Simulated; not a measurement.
# Photoemission of amorphous SiO

How wide do site differences make the core lines of amorphous SiO?

Method: DFT, PBE, plane-wave PAW, scalar-relativistic; PAW set soft_1.

Report form: the programs' logs are mostly left out.

**1. The structure**

The cell holds 42 atoms: 21 Si and 21 O. Cell: a = 8.942 Å, b = 8.942 Å, c = 8.942 Å, α = 90.0°, β = 90.0°, γ = 90.0°. How the cell was made: glass; density 2.15 g/cm³; hottest run set to 3400 K; random start, relaxed, three short dynamics runs, relaxed.

**2. Relaxation**

Random starting positions are first pushed apart, with loose settings.

Input file input.yaml:

```yaml
crystal:
  lattice:
    - [8.9421172301, 0.0, 0.0]
    - [0.0, 8.9421172301, 0.0]
    - [0.0, 0.0, 8.9421172301]
  atoms:
    - { symbol: Si, position: [0.8050029237, 0.8079407897, 0.515325561] }
    - { symbol: Si, position: [0.2858013801, 0.0539307024, 0.3833688808] }
    - { symbol: Si, position: [0.4084732054, 0.0452751939, 0.0487577107] }
    - { symbol: Si, position: [0.9991761151, 0.6523691116, 0.2345102017] }
    - { symbol: Si, position: [0.8442310376, 0.3924046643, 0.4930230187] }
    - { symbol: Si, position: [0.6766893518, 0.060802713, 0.5555961169] }
    - { symbol: Si, position: [0.679181533, 0.8700885023, 0.2273185252] }
    - { symbol: Si, position: [0.8954482394, 0.872195468, 0.0185172177] }
[... 30 atom lines left out ...]
    - { symbol: O, position: [0.8966663232, 0.4691556557, 0.2384463325] }
    - { symbol: O, position: [0.2114160083, 0.6600701616, 0.8207803797] }
    - { symbol: O, position: [0.650133078, 0.5823670659, 0.9456582989] }
    - { symbol: O, position: [0.9395940632, 0.8512465207, 0.8348234348] }
kpoints:
  mp_grid: { grid: [1, 1, 1] }
scf:
  occupations: { method: fermi_dirac, width: 0.1 }
  n_extra_bands: 27
hamiltonian:
  xc: pbe
  pseudopotentials: { kind: paw, paw: { folder: soft_1 } }
output:
  forces: true
basis:
  ecutwfc: 320
relax:
  f_tol: 0.2
  max_steps: 25
```

Command:

```sh
dft run input.yaml --threads 8 --pin off --max-ram 23552MiB --backend cpu --events-out ev --progress --plain --runs-dir out
```

Run time: 26 s. Hardware: 8 threads of Arm Neoverse V2, shared host; peak memory 0.44 GiB.

The run stopped before the relaxation met all its tests.

The program's message: “Error: geometry relaxation did not converge after 25 steps: max|allowed force component| = 3.07e-1 eV/Å (threshold 2.0e-1). Raise `relax.max_steps` over both its present limit and 25, loosen `relax.f_ …”

**3. Dynamics at 3400 K**

A short run with the thermostat set to 3400 K, starting from rest and too brief to equilibrate, lets the random network rearrange; the cutoff and mesh are cut down, since only a plausible structure is wanted. It starts from the last accepted geometry of the run before, which hadn't met its force target.

Input file input.yaml:

```yaml
crystal:
  lattice:
    - [8.9421172301, 0.0, 0.0]
    - [0.0, 8.9421172301, 0.0]
    - [0.0, 0.0, 8.9421172301]
  atoms:
    - { symbol: Si, position: [0.91860191, 0.84891461, 0.50241759] }
    - { symbol: Si, position: [0.39019227, 0.07122888, 0.31570666] }
    - { symbol: Si, position: [0.3991123, 0.03408701, 0.00837799] }
    - { symbol: Si, position: [0.90924697, 0.69004799, 0.27903269] }
    - { symbol: Si, position: [0.9622834, 0.40970946, 0.43386503] }
    - { symbol: Si, position: [0.65083557, 0.11066071, 0.71657403] }
    - { symbol: Si, position: [0.6845541, 0.91393221, 0.18965453] }
    - { symbol: Si, position: [0.95914198, 0.8720522, 0.05808043] }
[... 30 atom lines left out ...]
    - { symbol: O, position: [0.73971598, 0.59891118, 0.28456941] }
    - { symbol: O, position: [0.25328621, 0.7040903, 0.8518212] }
    - { symbol: O, position: [0.70093914, 0.44769565, 1.02934481] }
    - { symbol: O, position: [0.94064557, 0.82987349, 0.87577626] }
kpoints:
  mp_grid: { grid: [1, 1, 1] }
scf:
  occupations: { method: fermi_dirac, width: 0.1 }
  n_extra_bands: 27
hamiltonian:
  xc: pbe
  pseudopotentials: { kind: paw, paw: { folder: soft_1 } }
output:
  forces: true
basis:
  ecutwfc: 320
md:
  timestep: 1.5
  n_steps: 495
  ensemble: nvt_langevin
  temperature: 3400
  seed: 2
```

The job ended after 8.5 min (8 threads; peak memory 0.45 GiB).

The trajectory, sampled:

```
time (fs)  T (K)  potential (meV/atom)
      0.0      0                   0.0
     49.5   1616                 131.7
     99.0   2179                 281.6
    148.5   2295                 338.9
    198.0   3379                 311.7
    247.5   3319                 433.2
    297.0   3031                 470.1
    346.5   3048                 448.3
    396.0   3090                 361.0
    445.5   2471                 426.0
    495.0   3379                 403.5
    544.5   3095                 489.5
    594.0   3208                 430.0
    643.5   3785                 435.5
    693.0   3407                 436.8
    742.5   4324                 447.9
```

Mean square displacement at the end: Si 6.8 Å², O 5.5 Å².

The pair distribution g(r) has structure finer than the step of the table below, so its rows give means over 0.25 Å, whole bins alone (the curve runs from 0.0375 to 5.96 Å). Peaks (Å: height): Si–Si 2.513: 1.43, 2.888: 1.96, 3.112: 1.82, 3.487: 1.45, 4.312: 1.41, 4.838: 1.51, 5.062: 1.61; Si–O 1.612: 4.88, 3.412: 1.48, 5.887: 1.35; O–O 2.662: 2.67, 2.888: 2.68, 3.112: 1.51, 4.537: 1.25, 4.762: 1.31, 5.287: 1.62, 5.662: 1.19.

From the last frames. Pair distribution g(r) against r; means over each step:

```csv
r (Å),Si–Si,Si–O,O–O
1.00,0,0,0
1.25,0,0.0558,0
1.50,0,2.03,0
1.75,0,3.67,0
2.00,0.0118,1.35,0.0396
2.25,0.841,0.303,0.266
2.50,0.889,0.358,1.83
2.75,0.758,0.548,2.26
3.00,1.56,0.593,1.40
3.25,1.46,0.856,0.657
3.50,1.29,1.36,0.751
3.75,0.640,1.27,0.771
4.00,0.704,1.24,0.659
4.25,0.948,1.12,0.851
4.50,0.693,1.01,1.14
4.75,0.994,0.835,1.10
5.00,1.44,0.813,0.983
5.25,1.25,0.993,1.27
5.50,0.809,0.922,0.847
5.75,0.945,1.08,0.862
```

Beyond half the shortest lattice vector, 4.5 Å, g(r) counts periodic images.

A gap read on the k-mesh alone can miss the band edges.

This step gave:

```
free energy             : -25252.9417 eV
energy at zero smearing : -25252.8152 eV
smearing term TS        : 0.2530 eV
Fermi energy            : 4.570 eV
symmetry operations     : 1
gap on the k-mesh       : 0.2804 eV
```

**4. Dynamics at 1870 K**

A short run with the thermostat set to 1870 K, starting from rest and too brief to equilibrate, lets it settle further; the cutoff and mesh are cut down, since only a plausible structure is wanted.

Input file input.yaml:

```yaml
crystal:
  lattice:
    - [8.9421172301, 0.0, 0.0]
    - [0.0, 8.9421172301, 0.0]
    - [0.0, 0.0, 8.9421172301]
  atoms:
    - { symbol: Si, position: [0.7039297952, 1.0678708774, 0.5788606493] }
    - { symbol: Si, position: [0.3974124052, 0.1898019578, 0.3528360488] }
    - { symbol: Si, position: [0.4868657391, 0.0906412303, -0.1198221499] }
    - { symbol: Si, position: [0.860066326, 0.7352304211, 0.1058220659] }
    - { symbol: Si, position: [0.9692662131, 0.2313773167, 0.268409158] }
    - { symbol: Si, position: [0.8510409344, -0.0277237784, 0.8613472213] }
    - { symbol: Si, position: [0.6670561601, 1.1808573545, 0.1483210945] }
    - { symbol: Si, position: [1.1381456699, 1.2073432225, -0.0851011221] }
[... 30 atom lines left out ...]
    - { symbol: O, position: [0.7117649854, 0.67265899, 0.0052286771] }
    - { symbol: O, position: [0.4989212158, 0.8140484349, 0.7215599395] }
    - { symbol: O, position: [0.8115577604, 0.6840170172, 0.5986699425] }
    - { symbol: O, position: [1.0137992481, 1.0724136771, 0.7796402723] }
kpoints:
  mp_grid: { grid: [1, 1, 1] }
scf:
  occupations: { method: fermi_dirac, width: 0.1 }
  n_extra_bands: 27
hamiltonian:
  xc: pbe
  pseudopotentials: { kind: paw, paw: { folder: soft_1 } }
output:
  forces: true
basis:
  ecutwfc: 320
md:
  timestep: 1.5
  n_steps: 396
  ensemble: nvt_langevin
  temperature: 1870
  seed: 2
```

It took 6.3 min on 8 threads; peak memory 0.45 GiB.

Rows from the run:

| time (fs) | T (K) | potential (meV/atom) |
| --- | --- | --- |
| 0.0 | 0 | 0.0 |
| 39.0 | 1778 | -177.8 |
| 79.5 | 2160 | -186.2 |
| 118.5 | 2400 | -270.7 |
| 159.0 | 2093 | -311.0 |
| 198.0 | 2438 | -341.0 |
| 237.0 | 1890 | -322.2 |
| 277.5 | 2070 | -330.9 |
| 316.5 | 1669 | -292.6 |
| 357.0 | 2005 | -320.1 |
| 396.0 | 1614 | -307.8 |
| 435.0 | 1986 | -354.0 |
| 475.5 | 1973 | -394.7 |
| 514.5 | 1934 | -425.7 |
| 555.0 | 1832 | -397.8 |
| 594.0 | 1724 | -409.1 |

Mean square displacement at the end: Si 1.6 Å², O 2.5 Å².

From the last frames. Pair distribution g(r) against r; read off at these points:

| r (Å) | Si–Si | Si–O | O–O |
| --- | --- | --- | --- |
| 0.04 | 0 | 0 | 0 |
| 0.26 | 0 | 0 | 0 |
| 0.41 | 0 | 0 | 0 |
| 0.64 | 0 | 0 | 0 |
| 0.86 | 0 | 0 | 0 |
| 1.09 | 0 | 0 | 0 |
| 1.24 | 0 | 0 | 0 |
| 1.46 | 0 | 0.201 | 0 |
| 1.69 | 0 | 7.40 | 0 |
| 1.91 | 0 | 0.470 | 0 |
| 2.06 | 0 | 0.657 | 0 |
| 2.21 | 1.76 | 0 | 0 |
| 2.29 | 1.64 | 0.164 | 0.0822 |
| 2.51 | 0.273 | 0 | 3.54 |
| 2.66 | 2.18 | 0.243 | 1.94 |
| 2.89 | 0.774 | 0.155 | 2.48 |
| 3.11 | 2.66 | 1.64 | 0.0888 |
| 3.34 | 1.16 | 1.00 | 0.116 |
| 3.49 | 1.13 | 1.40 | 0.743 |
| 3.71 | 0.811 | 0.842 | 1.22 |
| 3.94 | 0.0832 | 1.15 | 0.943 |
| 4.09 | 1.11 | 1.35 | 1.13 |
| 4.24 | 1.44 | 0.970 | 0.862 |
| 4.31 | 0.925 | 1.45 | 1.39 |
| 4.54 | 0.648 | 1.05 | 1.15 |
| 4.76 | 1.25 | 0.683 | 0.929 |
| 4.91 | 1.64 | 1.12 | 0.766 |
| 5.14 | 1.19 | 0.986 | 1.06 |
| 5.36 | 0.793 | 0.965 | 0.852 |
| 5.59 | 1.38 | 0.916 | 0.730 |
| 5.74 | 0.862 | 1.20 | 0.536 |
| 5.96 | 0.883 | 1.13 | 0.895 |

Beyond half the shortest lattice vector, 4.5 Å, g(r) counts periodic images.

This step gave:

```
free energy             : -25270.1247 eV
energy at zero smearing : -25270.1154 eV
smearing term TS        : 0.01862 eV
Fermi energy            : 4.594 eV
gap on the k-mesh       : 0.9790 eV
```

**5. Dynamics at 300 K**

A short run with the thermostat set to 300 K, starting from rest and too brief to equilibrate, lets it settle further; the cutoff and mesh are cut down, since only a plausible structure is wanted.

Input file input.yaml:

```yaml
crystal:
  lattice:
    - [8.9421172301, 0.0, 0.0]
    - [0.0, 8.9421172301, 0.0]
    - [0.0, 0.0, 8.9421172301]
  atoms:
    - { symbol: Si, position: [0.5351888492, 1.0345935218, 0.5429363579] }
    - { symbol: Si, position: [0.4277620185, 0.2551975066, 0.3388400611] }
    - { symbol: Si, position: [0.6180468385, 0.0972477825, -0.0899296026] }
    - { symbol: Si, position: [0.8141604966, 0.8107174425, 0.0007652564] }
    - { symbol: Si, position: [0.8237795431, 0.2400010583, 0.2092461716] }
    - { symbol: Si, position: [0.8586984259, 0.0468394279, 0.8881079478] }
    - { symbol: Si, position: [0.6378237014, 1.3007374803, 0.0456960578] }
    - { symbol: Si, position: [1.0770432533, 1.2736214414, -0.0409779684] }
[... 30 atom lines left out ...]
    - { symbol: O, position: [0.7345398321, 0.6831085847, 0.1630957063] }
    - { symbol: O, position: [0.4854322687, 0.7382646905, 0.7926060874] }
    - { symbol: O, position: [0.729746481, 0.7325139849, 0.6153846387] }
    - { symbol: O, position: [1.1908802013, 1.1413906805, 0.9238515609] }
kpoints:
  mp_grid: { grid: [1, 1, 1] }
scf:
  occupations: { method: fermi_dirac, width: 0.1 }
  n_extra_bands: 27
hamiltonian:
  xc: pbe
  pseudopotentials: { kind: paw, paw: { folder: soft_1 } }
output:
  forces: true
basis:
  ecutwfc: 320
md:
  timestep: 1.5
  n_steps: 264
  ensemble: nvt_langevin
  temperature: 300
  seed: 2
```

Run time: 3.5 min. Hardware: 8 threads; peak memory 0.45 GiB; 24 min of CPU time.

Rows from the run:

| time (fs) | T (K) | potential (meV/atom) |
| --- | --- | --- |
| 0.0 | 0 | 0.0 |
| 27.0 | 1015 | -147.8 |
| 52.5 | 655 | -142.5 |
| 79.5 | 591 | -163.1 |
| 105.0 | 549 | -166.1 |
| 132.0 | 460 | -173.1 |
| 159.0 | 461 | -187.9 |
| 184.5 | 527 | -198.9 |
| 211.5 | 402 | -190.7 |
| 237.0 | 475 | -204.0 |
| 264.0 | 398 | -198.6 |
| 291.0 | 372 | -200.9 |
| 316.5 | 336 | -202.8 |
| 343.5 | 376 | -205.6 |
| 369.0 | 301 | -205.8 |
| 396.0 | 293 | -203.8 |

Mean square displacement at the end: Si 0.17 Å², O 0.20 Å².

From the last frames. Pair distribution g(r) against r; read off at these points:

```csv
r (Å),Si–Si,Si–O,O–O
0.04,0,0,0
0.26,0,0,0
0.41,0,0,0
0.64,0,0,0
0.86,0,0,0
1.09,0,0,0
1.24,0,0,0
1.46,0,0,0
1.69,0,12.5,0
1.91,0,0.941,0
2.06,0,0.859,0
2.29,1.73,0,0
2.51,3.68,0,3.13
2.66,0.485,0.0910,3.52
2.89,1.08,0.206,0.928
3.11,1.69,0.732,1.24
3.34,0.656,1.60,0.502
3.49,0.424,2.14,0.389
3.71,1.09,1.44,0.686
3.94,0.860,0.666,0.888
4.09,1.08,1.09,1.57
4.31,1.16,1.16,0.809
4.54,1.00,1.08,1.19
4.69,1.80,0.538,1.37
4.76,1.33,1.03,1.19
4.91,0.748,0.873,1.02
4.99,1.47,0.882,1.50
5.14,1.25,1.05,1.03
5.29,1.72,0.892,0.785
5.36,0.703,1.17,1.29
5.59,1.09,1.01,0.758
5.74,0.745,1.38,1.37
5.96,0.218,0.998,0.617
```

Beyond half the shortest lattice vector, 4.5 Å, g(r) counts periodic images.

This step gave:

- free energy: -25278.6848 eV
- energy at zero smearing: -25278.6754 eV
- smearing term TS: 0.01872 eV
- Fermi energy: 4.592 eV
- gap by band count: 1.007 eV

**6. Relaxation**

The quenched cell is relaxed to a local minimum.

Input file input.yaml:

```yaml
crystal:
  lattice:
    - [8.9421172301, 0.0, 0.0]
    - [0.0, 8.9421172301, 0.0]
    - [0.0, 0.0, 8.9421172301]
  atoms:
    - { symbol: Si, position: [0.5509595142, 1.0895282847, 0.5294053654] }
    - { symbol: Si, position: [0.4009779465, 0.2876590773, 0.3266950281] }
    - { symbol: Si, position: [0.5910926474, 0.0711597538, -0.1067157507] }
    - { symbol: Si, position: [0.7473298405, 0.8023609304, -0.0243661388] }
    - { symbol: Si, position: [0.8513698822, 0.2302588765, 0.2229564917] }
    - { symbol: Si, position: [0.8280498445, 0.0070191299, 0.8428030413] }
    - { symbol: Si, position: [0.6395840504, 1.292515405, 0.0483553768] }
    - { symbol: Si, position: [1.0351580365, 1.2671027653, -0.0719935304] }
[... 30 atom lines left out ...]
    - { symbol: O, position: [0.6930630789, 0.7101196061, 0.1472572619] }
    - { symbol: O, position: [0.4261410928, 0.7794717142, 0.7406772576] }
    - { symbol: O, position: [0.6961476417, 0.7559160222, 0.6091990633] }
    - { symbol: O, position: [1.1651999274, 1.1475144952, 0.9216338263] }
kpoints:
  mp_grid: { grid: [2, 2, 2] }
scf:
  occupations: { method: fermi_dirac, width: 0.03 }
  n_extra_bands: 29
hamiltonian:
  xc: pbe
  pseudopotentials: { kind: paw, paw: { folder: soft_1 } }
output:
  forces: true
relax:
  f_tol: 0.05
  max_steps: 60
```

Run time: 67 s. Hardware: 8 threads; peak memory 3.3 GiB.

The steps of the relaxation:

```csv
step,energy less that of the first step (eV),largest force component (eV/Å)
1,0.0000,1.7841
2,-1.2320,1.2805
3,-1.9006,0.8682
4,-2.1559,0.3737
5,-2.2565,0.4301
6,-2.2949,0.1893
7,-2.2692,0.3754
8,-2.3348,0.1101
9,-2.3391,0.0820
10,-2.3358,0.1320
11,-2.3454,0.0458
```

Relaxation steps 7, 10 were tried and not accepted.

The atoms that moved most (Å):

```csv
atom,dx,dy,dz,length
O31,0.300,0.114,-0.355,0.478
O28,-0.378,-0.180,-0.187,0.459
O39,0.143,0.338,0.199,0.417
Si4,0.254,0.013,0.234,0.345
O37,0.140,0.063,0.244,0.289
Si7,-0.199,-0.195,0.023,0.279
O35,-0.240,-0.104,-0.084,0.274
O38,-0.136,0.153,-0.163,0.262
```

Numbers from this step:

```yaml
free_energy: -25283.8141 eV
energy_at_zero_smearing: -25283.8137 eV
smearing_term_ts: 8.21e-4 eV
fermi_energy: 4.882 eV
gap_by_band_count: 0.3103 eV
```

The relaxation ends 56 meV an atom lower, with a largest force component of 0.046 eV/Å.

**7. Valence states**

First the ground state, then the DOS by atom and shell, which the cross sections turn into spectra.

Input file input.yaml:

```yaml
crystal:
  lattice:
    - [8.9421172301, 0.0, 0.0]
    - [0.0, 8.9421172301, 0.0]
    - [0.0, 0.0, 8.9421172301]
  atoms:
    - { symbol: Si, position: [0.5683476479, 1.0849529681, 0.5428756229] }
    - { symbol: Si, position: [0.4100339422, 0.2856374089, 0.3344144762] }
    - { symbol: Si, position: [0.5844463708, 0.0714581113, -0.1214813689] }
    - { symbol: Si, position: [0.7757452275, 0.8038006021, 0.0017706286] }
    - { symbol: Si, position: [0.8380598306, 0.2425176481, 0.2082222065] }
    - { symbol: Si, position: [0.8270632534, 0.0093316627, 0.8494386415] }
    - { symbol: Si, position: [0.617359671, 1.2707426083, 0.0509825585] }
    - { symbol: Si, position: [1.0335506336, 1.263822371, -0.0774229455] }
[... 30 atom lines left out ...]
    - { symbol: O, position: [0.7090152881, 0.7479133627, 0.1695430658] }
    - { symbol: O, position: [0.4188838881, 0.7644871674, 0.7617153734] }
    - { symbol: O, position: [0.6844458073, 0.739518638, 0.6265973887] }
    - { symbol: O, position: [1.1733781641, 1.1462330009, 0.9271696263] }
kpoints:
  mp_grid: { grid: [2, 2, 2] }
scf:
  occupations: { method: fermi_dirac, width: 0.03 }
  n_extra_bands: 35
hamiltonian:
  xc: pbe
  pseudopotentials: { kind: paw, paw: { folder: soft_1 } }
output:
  forces: true
  dos:
    projected:
      site_lists:
        Si: [0, 1, 2, 3, 4, 5, 6, 7, 8, 9, 10, 11, 12, 13, 14, 15, 16, 17, 18, 19, 20]
        O: [21, 22, 23, 24, 25, 26, 27, 28, 29, 30, 31, 32, 33, 34, 35, 36, 37, 38, 39, 40, 41]
    de: 0.05
    e_range: [-30, 12]
    method: { smearing: { sigma: 0.15, scheme: gaussian } }
  write_density: true
  write_potential: true
  elf: true
  volumetric_format: npy
```

Wall time 15 s (8 threads); peak memory 3.4 GiB; 2 min of CPU time.

This step gave:

```
gap on the k-mesh                              : 0.3103 eV
zero of energy                                 : valence-band maximum
share of occupied states in no projected shell : 0.0133 of the occupied states in the window
```

The DOS has structure finer than the step of the table below, so its rows give means over 1 eV, whole bins alone (the curve runs from -24.4 to 5.37 eV). Peaks (eV: height): total -20.6: 32.0, -8.4: 17.7, -5.0: 33.6, 5.0: 17.1; O 2p -8.4: 11.1, -5.0: 27.1, -2.9: 5.28; Si 3p -0.9: 7.32, 1.9: 8.53, 3.7: 9.39, 5.0: 8.62; Si 3s -21.9: 3.18, -11.6: 3.25, -10.7: 4.49, -9.9: 3.74; O 2s -22.4: 4.78, -20.6: 24.8.

The DOS by E, zero at the valence-band maximum; means over each step; values in states/eV/cell:

```csv
E (eV),total,O 2p,Si 3p,Si 3s,O 2s
-23,0.660,0.00706,0.0758,0.128,0.442
-22,9.88,0.130,1.08,1.88,6.68
-21,22.3,0.205,3.58,1.49,16.9
-20,9.16,0.0968,1.52,0.307,7.18
-19,0,0,0,0,0
-18,0,0,0,0,0
-17,0,0,0,0,0
-16,0,0,0,0,0
-15,0,0,0,0,0
-14,0,0,0,0,0
-13,0.00171,9.2e-4,9.5e-5,6.5e-4,3.0e-5
-12,4.70,2.56,0.264,1.72,0.0977
-11,9.09,4.43,0.908,3.40,0.249
-10,10.2,5.45,1.43,2.90,0.288
-9,11.6,7.14,2.16,1.93,0.228
-8,14.3,9.65,3.13,1.12,0.231
-7,14.6,9.00,3.84,1.10,0.428
-6,23.2,16.5,4.52,1.23,0.646
-5,31.7,25.6,3.84,1.32,0.421
-4,22.6,18.5,2.35,1.19,0.207
-3,8.15,3.49,2.90,1.44,0.104
-2,8.03,2.23,4.59,0.853,0.0847
-1,8.43,1.63,4.95,1.45,0.130
0,2.71,0.315,1.55,0.642,0.0654
1,5.40,0.536,3.29,0.817,0.303
2,12.1,1.06,7.23,1.69,0.782
3,13.4,1.16,7.68,1.83,0.767
4,15.2,1.25,8.23,1.98,0.828
```

Sums over each group's atoms; a table of it gives point samples, which can step over narrow peaks. Table of DOS of the group by E, zero at the valence-band maximum; values in states/eV:

| E (eV) | O: O 2p | Si: Si 3p | Si: Si 3s | O: O 2s |
| --- | --- | --- | --- | --- |
| -23 | 0 | 2.5e-5 | 4.3e-5 | 1.5e-4 |
| -22 | 0.176 | 0.979 | 2.69 | 7.71 |
| -21 | 0.188 | 3.43 | 1.42 | 16.0 |
| -20 | 0.0446 | 0.683 | 0.102 | 3.26 |
| -19 | 0 | 0 | 0 | 0 |
| -18 | 0 | 0 | 0 | 0 |
| -17 | 0 | 0 | 0 | 0 |
| -16 | 0 | 0 | 0 | 0 |
| -15 | 0 | 0 | 0 | 0 |
| -14 | 0 | 0 | 0 | 0 |
| -13 | 0 | 0 | 0 | 0 |
| -12 | 2.64 | 0.289 | 1.83 | 0.0986 |
| -11 | 3.64 | 0.878 | 3.34 | 0.210 |
| -10 | 6.81 | 1.74 | 3.57 | 0.347 |
| -9 | 6.59 | 1.99 | 1.69 | 0.222 |
| -8 | 10.8 | 3.20 | 0.734 | 0.183 |
| -7 | 7.13 | 3.43 | 0.915 | 0.316 |
| -6 | 15.2 | 4.10 | 1.03 | 0.607 |
| -5 | 26.8 | 3.98 | 1.40 | 0.438 |
| -4 | 18.0 | 2.18 | 1.23 | 0.196 |
| -3 | 4.11 | 4.14 | 2.07 | 0.159 |
| -2 | 2.75 | 5.44 | 1.09 | 0.0947 |
| -1 | 2.29 | 7.00 | 2.26 | 0.219 |
| 0 | 0.278 | 1.41 | 0.457 | 0.0399 |
| 1 | 0.362 | 2.20 | 0.472 | 0.224 |
| 2 | 1.06 | 7.38 | 1.62 | 0.783 |
| 3 | 1.23 | 8.03 | 1.78 | 0.750 |
| 4 | 1.32 | 8.54 | 1.98 | 0.829 |
| 5 | 1.39 | 8.18 | 1.87 | 0.694 |

(Continued in part 2 of 3.)

[Logs are printed without paths, hosts, clocks, repeated set-up lines and the standing remarks that a program may print on its own settings, such as how far it seeks lower states.]

[Hosts, paths, dates, database ids (printed as entryN), source tags and the programs' standing remarks are cut or masked in the printed files.]

[Maps of the electrostatic potential energy from the program leave out the sawtooth potential of an applied field or a dipole correction, so their vacuum need not be flat; work functions include it.]
